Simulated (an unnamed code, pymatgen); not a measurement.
## Indexing a powder pattern

The list is the powder pattern of one crystalline phase, taken with Fe Kα (mean) X-rays, λ = 1.93735 Å. Its formula is CdCu2S2. Its calculated density is 6.24 g/cm³.

The pattern is calculated, not measured: kinematic powder X-ray diffraction, neutral independent atoms without anomalous dispersion, Lorentz-polarisation factor of an unpolarised beam without monochromator (pymatgen; no thermal factor). In this Laue class inequivalent planes fall at the same angle; a line is named by one strong member, which may differ between radiations. Listed are lines of intensity 1 or more between 0° and 90°.

2θ in degrees (relative intensity): 34.864 (4.9), 38.573 (100), 49.669 (52), 53.406 (6.5), 61.310 (45), 64.987 (26), 72.508 (4.2), 74.818 (15), 82.689 (12), 83.758 (9.1), 85.629 (10)

Q: What are the crystal system, the lattice parameters and the possible space groups?

A cell with hexagonal axes accounts for every line: 1/d² = 4(h² + hk + k²)/(3a²) + l²/c². Least squares over the listed lines gives 4/(3a²) = 0.092351 and 1/c² = 0.023911 Å⁻².

```
2θ (°)  1/d² obs  hkl  1/d² calc
34.864   0.09564  002    0.09564
38.573   0.11626  101    0.11626
49.669   0.18799  102    0.18799
53.406   0.21520  003    0.21520
61.310   0.27705  110    0.27705
64.987   0.30755  013    0.30755
72.508   0.37270  112    0.37270
74.818   0.39331  201    0.39331
82.689   0.46505  022    0.46505
83.758   0.47492  104    0.47493
85.629   0.49225  113    0.49225
```

Cell: a = 3.7997 Å, c = 6.4670 Å; volume 80.9 Å³.

In the true structure no condition holds for general hkl: the lattice is primitive. The space group sets no further condition on zones or rows. Absences alone leave P3, P-3, P312, P321, P3m1, P31m, P-31m, P-3m1, P6, P-6, P6/m, P622, P6mm, P-6m2, P-62m and P6/mmm; intensities must choose among them.

Z = ρV/(1.6605 M) = 6.24 × 80.9/(1.6605 × 303.63) = 1.00, so Z = 1.

Structure used (CdCu2S2, P-3m1 (no. 164)):

| site | atom | x | y | z |
| --- | --- | --- | --- | --- |
| 1a | Cd | 0 | 0 | 0 |
| 2d | Cu | 1/3 | 2/3 | 0.3949 |
| 2d | S | 1/3 | 2/3 | 0.7515 |

The structure is made up (other elements in a known structure type) and was relaxed with DFT (PBEsol) in that symmetry; it need not be stable.

What the underlying runs cost (CdCu2S2), all on 4 threads of Intel Xeon 6975P-C (Granite Rapids), shared host:

| program | run | level | atoms | k-mesh | cutoff | wall time |
| --- | --- | --- | --- | --- | --- | --- |
| pymatgen | X-ray powder pattern | – | – | – | – | 1 s |
| unnamed code | cell relaxation | PBEsol, spin-polarised | 5 | 8×8×4 | 420 eV | 15 s |

[Logs are printed without paths, hosts, clocks, repeated set-up lines and the standing remarks that a program may print on its own settings, such as how far it seeks lower states.]

[A formula made up here can match a known compound.]
